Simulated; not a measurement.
# Te2Mo monolayer (1T): optical mode 4 Eu to Au single part against strain, fitted and tested on a withheld row

System: Te2Mo monolayer (1T), 1 Mo and 2 Te in the cell. From the study “Te2Mo monolayer (1T): modes against uniaxial strain along a, the zigzag direction, with the width clamped”.

Method: DFT PBEsol, scalar-relativistic, plane waves, PAW; PAW set soft_1. Settings shared by all rows: cutoff 420 eV. The width is clamped, so the contraction across the strain that a free sheet shows is left out. These are harmonic frequencies at zero temperature: anharmonic shifts, linewidths and thermal expansion are left out. Spin-orbit coupling is left out, which can matter for the heavy elements here. The starting cell was built on a prototype and not taken from a measurement. The PAW files were made for PBE; the program adapts parts of them to the functional of the run, but their partial waves stay those of PBE, an approximation that was not tested in this session. Only the zone centre was solved, so an instability at another wavevector cannot show here.

Optical modes are counted from below at rest and tracked from member to member by their patterns, and modes that stay within 0.3 cm⁻¹ of each other stand once; the cell is clamped and the atoms are relaxed; all runs use 15×15×1 k points and Methfessel-Paxton smearing of 0.2 eV.

Computed values, one withheld:

```csv
strain (%),optical mode 4 Eu to Au single part (cm⁻¹)
-3,186.03
-2,185.23
-1,183.10
0,180.71
1,178.00
2,174.92
3,171.46
4,167.59
5,?
```

Fit the rows given and predict the optical mode 4 Eu to Au single part at strain = 5 %.

**Law.** A mode that keeps its pattern shifts smoothly with strain, linearly at first; a cubic holds the slope and its change. In symbols, ω = c0 + c1 x + c2 x² + c3 x³, x in %, with optical mode 4 Eu to Au single part in cm⁻¹.

**Fit.** Least squares on 8 rows gives c0 = 180.838, c1 = -2.5797, c2 = -0.23133 and c3 = 0.01303.

```csv
strain (%),computed,fit,computed − fit
-3,186.03,186.143,-0.113
-2,185.23,184.968,0.262
-1,183.10,183.173,-0.073
0,180.71,180.838,-0.128
1,178.00,178.040,-0.040
2,174.92,174.858,0.062
3,171.46,171.369,0.091
4,167.59,167.652,-0.062
```

At zero strain the mode shifts by -2.58 cm⁻¹, or -1.43 %, for each percent of strain.

**Prediction.** At strain = 5 % the law predicts 163.785 cm⁻¹. The computed value is 163.30 cm⁻¹, 0.485 below the prediction (0.3 % of it). The row lies beyond the fitted rows, so this is an extrapolation. The miss is 3.9 times the rms residual of the fit, 0.123.

Measured cost of this study's runs, whether or not they are used above (PBEsol, Te2Mo, 3 atoms, cutoff 420 eV), all on 4 threads of Arm Neoverse V1, shared host:

| run | k-mesh | runs | wall time |
| --- | --- | --- | --- |
| cell relaxation | 6×6×1 | 1 | 8.9 s |
| cell relaxation | 15×15×1 | 2 | 23 to 25 s each |
| DFPT phonons | 15×15×1 | 9 | 2.1 to 3.3 min each |
| relaxation of atoms | 15×15×1 | 8 | 42 to 51 s each |

[Logs are printed without paths, hosts, clocks, repeated set-up lines and the standing remarks that a program may print on its own settings, such as how far it seeks lower states.]

[Hosts, paths, dates, database ids (printed as entryN), source tags and the programs' standing remarks are cut or masked in the printed files.]
